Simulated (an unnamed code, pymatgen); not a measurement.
# Powder indexing, worked

A single-phase powder gives the lines below with neutrons of λ = 2.0775 Å (absorption by B left out). Its formula is Ga2Re2B3.

Calculated pattern (pymatgen): kinematic powder neutron diffraction, constant wavelength, bound coherent scattering lengths of natural elements, Lorentz factor 1/(sin² θ cos θ), nuclear scattering alone, no thermal factor. In this Laue class inequivalent planes fall at the same angle; a line is named by one strong member, which may differ between radiations. Listed are all lines between 5° and 90°, the first 20.

2θ in degrees (relative intensity): 11.310 (31), 22.732 (5.9), 34.389 (0.2), 46.426 (4.9), 47.607 (10), 48.107 (0.3), 50.070 (23), 51.506 (0.7), 55.205 (94), 57.434 (19), 59.035 (0.3), 62.574 (7.2), 65.463 (91), 71.837 (16), 72.488 (28), 75.318 (2.2), 82.877 (5.0), 86.974 (3.1), 87.223 (1.2), 88.332 (100)

Q: What are the crystal system, the lattice parameters and the possible space groups?

A cell with hexagonal axes accounts for every line: 1/d² = 4(h² + hk + k²)/(3a²) + l²/c². Least squares over the listed lines gives 4/(3a²) = 0.149967 and 1/c² = 0.001000 Å⁻².

```
2θ (°)  1/d² obs     hkl  1/d² calc
11.310   0.00900     003    0.00900
22.732   0.03600     006    0.03600
34.389   0.08099     009    0.08099
46.426   0.14398  0 0 12    0.14398
47.607   0.15097     101    0.15097
48.107   0.15397     012    0.15397
50.070   0.16596     104    0.16597
51.506   0.17496     015    0.17496
55.205   0.19896     107    0.19896
57.434   0.21396     018    0.21396
59.035   0.22497  0 0 15    0.22497
62.574   0.24995  1 0 10    0.24995
65.463   0.27095  0 1 11    0.27095
71.837   0.31894  1 0 13    0.31894
72.488   0.32395  0 0 18    0.32396
75.318   0.34594  0 1 14    0.34594
82.877   0.40593  1 0 16    0.40593
86.974   0.43893  0 1 17    0.43893
87.223   0.44094  0 0 21    0.44094
88.332   0.44990     110    0.44990
```

Cell: a = 2.9817 Å, c = 31.6249 Å; volume 243.5 Å³.

All indices obey -h+k+l=3n, so the lattice is rhombohedrally centred (R). The space group sets no further condition on zones or rows. Absences alone leave R3, R-3, R32, R3m and R-3m; intensities must choose among them.

In the model, 3 formula units of Ga2Re2B3 fill the cell, 11.6 Å³ a site, density 11.14 g/cm³.

Structure used (Ga2Re2B3, R-3m (no. 166)):

| site | atom | x | y | z |
| --- | --- | --- | --- | --- |
| 6c | Re | 0 | 0 | 0.9513 |
| 6c | Ga | 0 | 0 | 0.7838 |
| 3b | B | 2/3 | 1/3 | 5/6 |
| 6c | B | 0 | 0 | 0.6668 |

The structure is made up (other elements in a known structure type) and was relaxed with DFT (PBE) in that symmetry; it need not be stable.

Measured cost of the runs behind these results (Ga2Re2B3), all on 4 threads of Intel Xeon Platinum 8488C (Sapphire Rapids), shared host:

| program | run | level | atoms | k-mesh | cutoff | wall time |
| --- | --- | --- | --- | --- | --- | --- |
| pymatgen | neutron powder pattern | – | – | – | – | 1.5 s |
| unnamed code | cell relaxation | PBE | 7 | 10×10×10 | 420 eV | 74 s |

[Logs are printed without paths, hosts, clocks, repeated set-up lines and the standing remarks that a program may print on its own settings, such as how far it seeks lower states.]

[A formula made up here can match a known compound.]
